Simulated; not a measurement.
**CN on Na(100): change of the work function**

How does CN on the hollow site change the work function of Na(100) as the layer fills?

Method: plane-wave DFT, PBEsol, built-in PAW, in the first sound run; inputs show where later runs differ.

## (1) Set-up

The cell holds 5 atoms: 5 Na. Its edges and angles: a = 4.230 Å, b = 4.230 Å, c = 26.460 Å, α = 90.0°, β = 90.0°, γ = 90.0°. Vacuum lies along c.

## (2) The clean slab

The bare slab comes first, as the zero from which every change is counted. The two lowest layers are held at bulk places and the upper ones relax. The dipole correction removes the false field that a one-sided slab makes across the periodic vacuum, so each face gets a flat vacuum level of its own.

File input.yaml:

```yaml
crystal:
  lattice:
    - [4.23, 0.0, 0.0]
    - [0.0, 4.23, 0.0]
    - [0.0, 0.0, 26.46]
  atoms:
    - { symbol: Na, position: [0.0, 0.0, 0.3401360544] }
    - { symbol: Na, position: [0.5, 0.5, 0.4200680272] }
    - { symbol: Na, position: [0.0, 0.0, 0.5] }
    - { symbol: Na, position: [0.5, 0.5, 0.5799319728] }
    - { symbol: Na, position: [0.0, 0.0, 0.6598639456] }
kpoints:
  mp_grid: { grid: [7, 7, 1] }
hamiltonian:
  xc: pbesol
scf:
  occupations: { method: fermi_dirac, width: 0.1 }
  convergence: { dr2_threshold: 1.0e-08 }
efield:
  axis: 3
  dipole_correction: true
  ramp_position: 0.97
  ramp_width: 0.06
relax:
  f_tol: 0.02
  max_steps: 60
  constraints: [{ sites: [0, 1] }]
output:
  write_potential: true
  write_density: true
  volumetric_format: npy
```

Launch:

```sh
$ dft run input.yaml --threads 4 --pin off --max-ram 12288MiB --backend cpu --events-out ev --progress --plain --runs-dir out
```

Numbers of over 12 decimals in the logs are rounded to 6 here.

What it wrote:

```text
Engine: dft, aarch64-unknown-linux-gnu
Pseudopotentials: kind: paw
Pseudopotential: Na, paw, valence charge 9, recommended cutoff 420 eV (normal), Na.paw
Functional definition: PBEsol
  exchange = pbesol_x
  correlation = pbesol_c
Crystal: 5 atoms, lattice volume = 473.446 Å³
Basis set: ecut = 420 eV, 9109 PW (Γ), exchange–correlation on 60×60×360 points (8 copies of the dense FFT grid, shifted against one another)
Bands: 28, of which v1, the nominal top of the filled ones, is band 23 counted from 1 (22 counted from 0)
Symmetry: 8 space group operations
k-points: 10 of 49
Non-local potential: Na, projectors of the file, l = 0: 3, l = 1: 2, l = 2: 1
PAW form: soft (Blöchl's): semilocal exchange-correlation on the pseudo side does not see the compensation charge
PAW frozen core: Na, regenerated for the run's functional, and the local potential with it (the file was generated under x = pbe(κ = 0.804, μ = 0.219515), c = pbe(β = 0.066725))
PAW one-centre angular grid: Na, 110 points (default); XC on 64 Gauss nodes
Initial density: superposition of atomic densities (neutral atoms: chi_scale 0, normalization atom), corrected by the library's trained network
Initial wavefunctions: pseudopotential atomic-orbital guess
Functional: x = pbesol(κ = 0.804, μ = 0.123457), c = pbesol(β = 0.046)
SCF iter   1: F=—  HF=-7378.849451 eV  |F-HF|=—  |Δ(HF+E_count)|=         —  Δρ=1.47e-3  dr2=1.14e-1  ethr=1.77e-3  p=0.000 e·Å  D=5.70e-14 V/Å  ΔV_dip=-0.00 eV  dr2_dipole=6.38e-9  V_vac-E_F(+/−)=2.67/2.67 eV  ⟨swp⟩=8.3  Hψ=1469  notcnv=0
efield: sawtooth ramp at fractional position 0.9700 (set: `efield.ramp_position`, or a place that a band, a saddle search or an elastic batch's reference lends), width 0.0600; the density the first Hamiltonian is built on has a dipole p = 0.000 e·Å; the dipole correction subtracts the counter field D = 5.70e-14 V/Å, which shifts the + side's vacuum level by -0.00 eV against the − side's; the planar-averaged density in the ramp window peaks in size at 9.1e-6 e/Å³
preconditioner: auto → LDOS  [metal: Δε(μ)=0.034 eV  Ē_g=2.834 eV  σ=0.100 eV  W_gap=0.08  n_scr=50 (ndim 8)  ℏωp=3.8 eV  f_vac=0.536  D(μ)=2.72/eV (n_scr^D=8)  β→1.0]
SCF iter   2: F=—  HF=-7378.838340 eV  |F-HF|=—  |Δ(HF+E_count)|=   1.11e-2  Δρ=9.36e-4  dr2=2.27e-3  ethr=2.54e-4  p=-0.000 e·Å  D=-1.34e-5 V/Å  ΔV_dip=0.00 eV  dr2_dipole=5.21e-8  V_vac-E_F(+/−)=2.60/2.60 eV  ⟨swp⟩=2.1  Hψ=404  notcnv=0
SCF iter   3: F=—  HF=-7378.837557 eV  |F-HF|=—  |Δ(HF+E_count)|=   7.82e-4  Δρ=4.34e-4  dr2=5.64e-4  ethr=5.05e-6  p=-0.000 e·Å  D=-2.06e-6 V/Å  ΔV_dip=0.00 eV  dr2_dipole=6.37e-10  V_vac-E_F(+/−)=2.61/2.61 eV  ⟨swp⟩=2.0  Hψ=520  notcnv=0
SCF iter   4: F=—  HF=-7378.837255 eV  |F-HF|=—  |Δ(HF+E_count)|=   3.03e-4  Δρ=8.08e-5  dr2=7.28e-5  ethr=1.25e-6  p=-0.000 e·Å  D=-7.52e-7 V/Å  ΔV_dip=0.00 eV  dr2_dipole=3.27e-10  V_vac-E_F(+/−)=2.61/2.61 eV  ⟨swp⟩=2.0  Hψ=451  notcnv=0
SCF iter   5: F=—  HF=-7378.837128 eV  |F-HF|=—  |Δ(HF+E_count)|=   1.26e-4  Δρ=1.61e-5  dr2=2.06e-6  ethr=1.62e-7  p=-0.000 e·Å  D=-4.65e-7 V/Å  ΔV_dip=0.00 eV  dr2_dipole=4.88e-11  V_vac-E_F(+/−)=2.61/2.61 eV  ⟨swp⟩=2.9  Hψ=473  notcnv=0
SCF iter   6: F=—  HF=-7378.837106 eV  |F-HF|=—  |Δ(HF+E_count)|=   2.27e-5  Δρ=2.37e-6  dr2=6.27e-8  ethr=4.57e-9  p=-0.000 e·Å  D=-1.03e-8 V/Å  ΔV_dip=0.00 eV  dr2_dipole=9.30e-13  V_vac-E_F(+/−)=2.61/2.61 eV  ⟨swp⟩=2.4  Hψ=446  notcnv=0
SCF iter   7: F=-7378.837106 eV  HF=-7378.837106 eV  |F-HF|=3.93e-9  |Δ(HF+E_count)|=   1.38e-9  Δρ=1.03e-6  dr2=5.57e-9  ethr=2.22e-11  p=-0.000 e·Å  D=-1.02e-8 V/Å  ΔV_dip=0.00 eV  dr2_dipole=6.12e-14  V_vac-E_F(+/−)=2.61/2.61 eV  ⟨swp⟩=7.9  Hψ=1633  notcnv=0
SCF 1 converged in 7 iterations: F = -7378.837106 eV  dr2 = 5.57e-9
  greatest PAW one-centre occupation: 0.999 electrons in one spin orbital (limit 2), on the Na atom at site 4 (counted from 0), in its partial waves of l = 0
relax step   1: F+E_penalty+E_count = -7378.83710574 eV  Δ(F+E_penalty+E_count) = +0.000e0 eV  max|allowed force component| = 3.963e-2 eV/Å  Δτ_max = 0.0000 Å  (7 SCF iters, accepted)
Initial density: handed on by an earlier stage of this run
Initial wavefunctions: those handed on with the density
iter 1 solved again at ethr=1.02e-5 eV; its pass at ethr=3.10e-3 eV (dr2=4.61e-3 eV) is discarded
SCF iter   1: F=—  HF=-7378.839990 eV  |F-HF|=—  |Δ(HF+E_count)|=         —  Δρ=1.84e-4  dr2=2.90e-3  ethr=1.02e-5  p=0.000 e·Å  D=1.74e-7 V/Å  ΔV_dip=-0.00 eV  dr2_dipole=6.26e-4  V_vac-E_F(+/−)=2.61/2.61 eV  ⟨swp⟩=2.0  Hψ=924  notcnv=0
efield: sawtooth ramp at fractional position 0.9700 (set: `efield.ramp_position`, or a place that a band, a saddle search or an elastic batch's reference lends), width 0.0600; the density the first Hamiltonian is built on has a dipole p = 0.000 e·Å; the dipole correction subtracts the counter field D = 1.74e-7 V/Å, which shifts the + side's vacuum level by -0.00 eV against the − side's; the planar-averaged density in the ramp window peaks in size at 1.2e-5 e/Å³
preconditioner: auto → LDOS  [metal: Δε(μ)=0.085 eV  Ē_g=2.805 eV  σ=0.100 eV  W_gap=0.21  n_scr=50 (ndim 8)  ℏωp=3.8 eV  f_vac=0.540  D(μ)=2.79/eV (n_scr^D=8)  β→1.0]
SCF iter   2: F=—  HF=-7378.839788 eV  |F-HF|=—  |Δ(HF+E_count)|=   2.03e-4  Δρ=3.69e-5  dr2=2.03e-5  ethr=6.45e-6  p=0.001 e·Å  D=4.09e-4 V/Å  ΔV_dip=-0.01 eV  dr2_dipole=7.17e-6  V_vac-E_F(+/−)=2.59/2.60 eV  ⟨swp⟩=1.0  Hψ=280  notcnv=0
SCF iter   3: F=—  HF=-7378.839681 eV  |F-HF|=—  |Δ(HF+E_count)|=   1.07e-4  Δρ=1.43e-5  dr2=2.40e-6  ethr=4.52e-8  p=0.000 e·Å  D=1.62e-4 V/Å  ΔV_dip=-0.00 eV  dr2_dipole=2.91e-9  V_vac-E_F(+/−)=2.60/2.60 eV  ⟨swp⟩=2.0  Hψ=454  notcnv=0
SCF iter   4: F=—  HF=-7378.839656 eV  |F-HF|=—  |Δ(HF+E_count)|=   2.49e-5  Δρ=1.11e-5  dr2=5.24e-7  ethr=5.34e-9  p=0.000 e·Å  D=5.00e-5 V/Å  ΔV_dip=-0.00 eV  dr2_dipole=1.34e-7  V_vac-E_F(+/−)=2.60/2.60 eV  ⟨swp⟩=2.0  Hψ=505  notcnv=0
SCF iter   5: F=—  HF=-7378.839656 eV  |F-HF|=—  |Δ(HF+E_count)|=   1.77e-7  Δρ=1.91e-6  dr2=6.33e-8  ethr=1.16e-9  p=0.000 e·Å  D=1.80e-5 V/Å  ΔV_dip=-0.00 eV  dr2_dipole=8.91e-9  V_vac-E_F(+/−)=2.60/2.60 eV  ⟨swp⟩=2.0  Hψ=486  notcnv=0
SCF iter   6: F=-7378.839656 eV  HF=-7378.839656 eV  |F-HF|=1.52e-9  |Δ(HF+E_count)|=  4.19e-10  Δρ=3.77e-7  dr2=3.26e-9  ethr=2.22e-11  p=-0.000 e·Å  D=-9.18e-6 V/Å  ΔV_dip=0.00 eV  dr2_dipole=2.12e-10  V_vac-E_F(+/−)=2.60/2.60 eV  ⟨swp⟩=8.0  Hψ=1630  notcnv=0
SCF 2 converged in 6 iterations: F = -7378.839656 eV  dr2 = 3.26e-9
[...]
preconditioner: auto → LDOS  [metal: Δε(μ)=0.089 eV  Ē_g=2.849 eV  σ=0.100 eV  W_gap=0.21  n_scr=50 (ndim 8)  ℏωp=3.8 eV  f_vac=0.549  D(μ)=2.49/eV (n_scr^D=8)  β→1.0]
SCF iter   2: F=—  HF=-7378.846899 eV  |F-HF|=—  |Δ(HF+E_count)|=   2.39e-3  Δρ=1.83e-4  dr2=2.18e-3  ethr=8.82e-5  p=0.004 e·Å  D=1.70e-3 V/Å  ΔV_dip=-0.05 eV  dr2_dipole=1.00e-3  V_vac-E_F(+/−)=2.56/2.60 eV  ⟨swp⟩=1.3  Hψ=364  notcnv=0
SCF iter   3: F=—  HF=-7378.846895 eV  |F-HF|=—  |Δ(HF+E_count)|=   4.07e-6  Δρ=7.88e-5  dr2=5.91e-5  ethr=4.84e-6  p=0.001 e·Å  D=5.07e-4 V/Å  ΔV_dip=-0.01 eV  dr2_dipole=4.89e-8  V_vac-E_F(+/−)=2.59/2.60 eV  ⟨swp⟩=1.4  Hψ=287  notcnv=0
SCF iter   4: F=—  HF=-7378.846794 eV  |F-HF|=—  |Δ(HF+E_count)|=   1.01e-4  Δρ=6.15e-5  dr2=1.15e-5  ethr=1.31e-7  p=0.000 e·Å  D=1.78e-4 V/Å  ΔV_dip=-0.00 eV  dr2_dipole=2.40e-6  V_vac-E_F(+/−)=2.59/2.60 eV  ⟨swp⟩=2.0  Hψ=506  notcnv=0
SCF iter   5: F=—  HF=-7378.846789 eV  |F-HF|=—  |Δ(HF+E_count)|=   5.00e-6  Δρ=8.77e-6  dr2=1.26e-6  ethr=2.55e-8  p=0.000 e·Å  D=3.97e-5 V/Å  ΔV_dip=-0.00 eV  dr2_dipole=2.73e-8  V_vac-E_F(+/−)=2.60/2.60 eV  ⟨swp⟩=2.0  Hψ=492  notcnv=0
SCF iter   6: F=—  HF=-7378.846761 eV  |F-HF|=—  |Δ(HF+E_count)|=   2.81e-5  Δρ=1.71e-6  dr2=6.83e-8  ethr=2.80e-9  p=-0.000 e·Å  D=-7.08e-5 V/Å  ΔV_dip=0.00 eV  dr2_dipole=2.30e-9  V_vac-E_F(+/−)=2.60/2.60 eV  ⟨swp⟩=2.0  Hψ=446  notcnv=0
SCF iter   7: F=-7378.846761 eV  HF=-7378.846761 eV  |F-HF|=1.33e-9  |Δ(HF+E_count)|=   2.35e-8  Δρ=3.88e-7  dr2=3.14e-9  ethr=2.22e-11  p=-0.000 e·Å  D=-9.66e-5 V/Å  ΔV_dip=0.00 eV  dr2_dipole=1.59e-9  V_vac-E_F(+/−)=2.60/2.60 eV  ⟨swp⟩=8.7  Hψ=1582  notcnv=0
SCF 3 converged in 7 iterations: F = -7378.846761 eV  dr2 = 3.14e-9
relax step   3: F+E_penalty+E_count = -7378.84676117 eV  Δ(F+E_penalty+E_count) = -7.105e-3 eV  max|allowed force component| = 1.568e-2 eV/Å  Δτ_max = 0.1948 Å  (7 SCF iters, accepted)
[...]
relax step   4: F+E_penalty+E_count = -7378.84833517 eV  Δ(F+E_penalty+E_count) = -1.574e-3 eV  max|allowed force component| = 4.787e-3 eV/Å  Δτ_max = 0.1702 Å  (7 SCF iters, accepted)
SCF iter   1: F=—  HF=-7378.848657 eV  |F-HF|=—  |Δ(HF+E_count)|=         —  Δρ=1.32e-4  dr2=1.04e-3  ethr=2.99e-5  p=-0.001 e·Å  D=-1.93e-4 V/Å  ΔV_dip=0.01 eV  dr2_dipole=6.85e-5  V_vac-E_F(+/−)=2.60/2.60 eV  ⟨swp⟩=3.0  Hψ=578  notcnv=0
efield: sawtooth ramp at fractional position 0.9700 (set: `efield.ramp_position`, or a place that a band, a saddle search or an elastic batch's reference lends), width 0.0600; the density the first Hamiltonian is built on has a dipole p = -0.001 e·Å; the dipole correction subtracts the counter field D = -1.93e-4 V/Å, which shifts the + side's vacuum level by +0.01 eV against the − side's; the planar-averaged density in the ramp window peaks in size at 6.2e-6 e/Å³
preconditioner: auto → LDOS  [metal: Δε(μ)=0.097 eV  Ē_g=2.851 eV  σ=0.100 eV  W_gap=0.23  n_scr=50 (ndim 8)  ℏωp=3.8 eV  f_vac=0.553  D(μ)=2.45/eV (n_scr^D=8)  β→1.0]
SCF iter   2: F=—  HF=-7378.848584 eV  |F-HF|=—  |Δ(HF+E_count)|=   7.35e-5  Δρ=3.44e-5  dr2=1.16e-4  ethr=2.30e-6  p=-0.001 e·Å  D=-3.89e-4 V/Å  ΔV_dip=0.01 eV  dr2_dipole=3.74e-5  V_vac-E_F(+/−)=2.61/2.60 eV  ⟨swp⟩=1.1  Hψ=361  notcnv=0
SCF iter   3: F=—  HF=-7378.848577 eV  |F-HF|=—  |Δ(HF+E_count)|=   7.45e-6  Δρ=1.02e-5  dr2=2.46e-6  ethr=2.58e-7  p=-0.001 e·Å  D=-3.42e-4 V/Å  ΔV_dip=0.01 eV  dr2_dipole=8.96e-7  V_vac-E_F(+/−)=2.61/2.60 eV  ⟨swp⟩=1.0  Hψ=280  notcnv=0
SCF iter   4: F=—  HF=-7378.848442 eV  |F-HF|=—  |Δ(HF+E_count)|=   1.35e-4  Δρ=4.01e-6  dr2=1.72e-7  ethr=5.47e-9  p=-0.001 e·Å  D=-2.25e-4 V/Å  ΔV_dip=0.01 eV  dr2_dipole=1.00e-11  V_vac-E_F(+/−)=2.61/2.60 eV  ⟨swp⟩=2.0  Hψ=308  notcnv=0
SCF iter   5: F=—  HF=-7378.848442 eV  |F-HF|=—  |Δ(HF+E_count)|=   7.03e-8  Δρ=3.46e-6  dr2=4.73e-8  ethr=3.83e-10  p=-0.001 e·Å  D=-1.96e-4 V/Å  ΔV_dip=0.01 eV  dr2_dipole=1.46e-8  V_vac-E_F(+/−)=2.61/2.60 eV  ⟨swp⟩=2.0  Hψ=495  notcnv=0
SCF iter   6: F=-7378.848442 eV  HF=-7378.848442 eV  |F-HF|=5.51e-9  |Δ(HF+E_count)|=   1.53e-8  Δρ=3.07e-7  dr2=4.69e-9  ethr=2.22e-11  p=-0.000 e·Å  D=-1.84e-4 V/Å  ΔV_dip=0.00 eV  dr2_dipole=2.72e-9  V_vac-E_F(+/−)=2.60/2.60 eV  ⟨swp⟩=5.8  Hψ=1557  notcnv=0
SCF 5 converged in 6 iterations: F = -7378.848442 eV  dr2 = 4.69e-9
relax step   5: F+E_penalty+E_count = -7378.84844160 eV  Δ(F+E_penalty+E_count) = -1.064e-4 eV  max|allowed force component| = 7.031e-4 eV/Å  Δτ_max = 0.0358 Å  (6 SCF iters, accepted)
NSCF: frozen V_eff on 10 k-points
the band table was solved once a step of the walk had ended and its energy, with any forces and stress, was formed, with the checks that follow a solve (1478 applications of the Hamiltonian). They found nothing against the state; the energy, forces and stress were not computed again (output.eigenvalues in the input reference)
WARN: The output density's exchange-correlation potential varies sharply where the density is thin. Do not read a vacuum level from v_tot or v_xc, or from such a field of the output density. On a cell that repeats whose density bears no net charge and no dipole along the vacuum's axis use v_es (v_loc + v_h of the components); under efield.dipole_correction with no amplitude use v_es + v_field, which holds any externa [...]
SCF converged after 6 iterations
Free energy (F): -7378.848442 eV
Harris-Foulkes:  -7378.848442 eV  (|F-HF|=5.51e-9)
Internal energy: -7378.766492 eV  (E = F + TS)
E sigma→0 (E₀):  -7378.807467 eV
Entropy (-TS):   -0.081950 eV (-16.390 meV/atom)
Fermi energy:    -0.853538 eV
Dipole field:    D = -0.000139 V/Å  (p = -0.000363 e·Å, saw-weighted, corrected)
Work function:   Φ+ = 2.6044 eV   Φ− = 2.6007 eV
Levels:          The Fermi level and band energies are counted from a zero that moves with the ramp; work functions are not
--- Per-component energies (eV) ---
  E_band       = -1321.509837
  E_kinetic    = 600.261495
  E_local      = -24908.019822  (includes V_loc(G=0)·N_el)
  E_nonlocal   = 579.182334
  E_hartree    = 11422.380197
  E_xc         = -187.405075
  E_vxc        = -242.207260  (∫ρ·V_xc dr)
  E_paw        = -1267.309310  (= ΣΔE_a)
  E_vpaw       = -195.486032  (= ΣTr[D̂ρ^β])
  E_aug_tail   = -0.000129  (compensation charges beyond the density's cutoff)
  E_efield     = 0.000000  (sawtooth field / dipole correction)
  E_vefield    = -0.001013  (∫n·V_field dr)
  E_ewald      = 6381.870351
  E_core_change = 0.273469  (= ΣΔE_core)
  E_smearing   = -0.081950  (= −TS)
  E_closure    = -0.000000  (closes the sum)
  Σ components = -7378.848442   (vs F -7378.848442, Δ=0.00e0)
--- Forces (eV/Å), atoms counted from 1 ---
  atom   1  Na    -0.00000000     0.00000000     0.03535640
  atom   2  Na     0.00000000     0.00000000    -0.03485453
  atom   3  Na    -0.00000000     0.00000000     0.00027226
  atom   4  Na    -0.00000000     0.00000000    -0.00070314
  atom   5  Na     0.00000000     0.00000000    -0.00008130
  max |Σ_I F_I| component: 1.03e-5 eV/Å
--- Band table (eV; the first three rows and the last of 10) ---
  k-point 0: bands = [... 19 lower, -25.6078, -3.9227, -3.1560, -2.0430, -0.7881, 0.3737, 1.3949, 1.6724, ... 1 higher]
  k-point 1: bands = [... 19 lower, -25.6085, -3.7464, -2.9818, -1.8713, -0.6203, 0.5353, 1.5567, 1.8242, ... 1 higher]
  k-point 2: bands = [... 19 lower, -25.6096, -3.2212, -2.4624, -1.3594, -0.1237, 0.3030, 1.0455, 1.0634, ... 1 higher]
  k-point 9: bands = [... 19 lower, -25.6084, -0.8452, -0.1140, 0.0923, 0.5921, 0.8032, 0.9679, 1.3196, ... 1 higher]
--- Relaxed structure (5 steps of the walk, 5 accepted, 0 SCFs on fresh bases) ---
  F+E_penalty+E_count = -7378.84844160 eV   max|allowed force component| = 7.031e-4 eV/Å
  atoms:
    - { symbol: Na, position: [0.0, 0.0, 0.340136] }
    - { symbol: Na, position: [0.5, 0.5, 0.420068] }
    - { symbol: Na, position: [0, 0.0, 0.494421] }
    - { symbol: Na, position: [0.5, 0.5, 0.569157] }
    - { symbol: Na, position: [0, 0.0, 0.645577] }
```

Elapsed: 11 s, on 4 threads of Arm Neoverse V1, shared host; peak memory 0.67 GiB.

The steps of the relaxation:

| step | energy less that of the first step (eV) | largest force component (eV/Å) |
| --- | --- | --- |
| 1 | 0.0000 | 0.0396 |
| 2 | -0.0026 | 0.0361 |
| 3 | -0.0097 | 0.0157 |
| 4 | -0.0112 | 0.0048 |
| 5 | -0.0113 | 0.0007 |

Forces are held to the 8 operations that the run works with; a distortion that breaks them can't arise in this run.

The atoms that moved most (Å):

| atom | dx | dy | dz | length |
| --- | --- | --- | --- | --- |
| Na5 | 0.000 | 0.000 | -0.378 | 0.378 |
| Na4 | 0.000 | 0.000 | -0.285 | 0.285 |
| Na3 | 0.000 | 0.000 | -0.148 | 0.148 |

The relaxed structure:

```xyz
5
Lattice="4.2300 0.0000 0.0000 0.0000 4.2300 0.0000 0.0000 0.0000 26.4600" Properties=species:S:1:pos:R:3
Na    0.0000    0.0000    9.0000
Na    2.1150    2.1150   11.1150
Na    0.0000    0.0000   13.0824
Na    2.1150    2.1150   15.0599
Na    0.0000    0.0000   17.0820
```

Numbers from this step:

```
energy at zero smearing   : -7378.8075 eV
work function, upper face : 2.604 eV
dipole along the normal   : -3.63e-4 e·Å
```

Running mean over 2.115 Å of the planar mean; the ramp of the sawtooth is left out. Electron's electrostatic potential energy less the Fermi level against z:

z (Å), electron's electrostatic potential energy less the Fermi level (eV) and a bar from the least value:
```
      3.5       2.60 ##############################
      4.0       2.60 ##############################
      4.5       2.59 ##############################
      5.0       2.59 ##############################
      5.5       2.57 ##############################
      6.0       2.52 #############################
      6.5       2.41 #############################
      7.0       2.18 ###########################
      7.5       1.65 #######################
      8.0       0.41 #############
      8.5      -0.61 #####
      9.0      -0.90 ###
      9.5      -0.93 ##
     10.0      -0.89 ###
     10.5      -0.86 ###
     11.0      -0.89 ###
     11.5      -1.00 ##
     12.0      -1.24 
     12.5      -1.11 #
     13.0      -0.96 ##
     13.5      -1.02 ##
     14.0      -1.21 
     14.5      -1.07 #
     15.0      -0.94 ##
     15.5      -0.98 ##
     16.0      -1.15 #
     16.5      -1.09 #
     17.0      -0.96 ##
     17.5      -0.70 ####
     18.0       0.20 ###########
     18.5       1.50 #####################
     19.0       2.13 ##########################
     19.5       2.40 ############################
     20.0       2.52 #############################
     20.5       2.57 ##############################
     21.0       2.59 ##############################
     21.5       2.60 ##############################
     22.0       2.60 ##############################
     22.5       2.60 ##############################
     23.0       2.60 ##############################
```

The relaxation took 5 steps and lowered the energy by 0.011 eV; the largest force on the free atoms ends at 7.0e-4 eV/Å.

The work function of the upper face is 2.60 eV.

(Part 1 of 6 ends here.)

[Logs are printed without paths, hosts, clocks, repeated set-up lines and the standing remarks that a program may print on its own settings, such as how far it seeks lower states.]

[Hosts, paths, dates, database ids (printed as entryN), source tags and the programs' standing remarks are cut or masked in the printed files.]

[Maps of the electrostatic potential energy from the program leave out the sawtooth potential of an applied field or a dipole correction, so their vacuum need not be flat; planar profiles and work functions include it.]
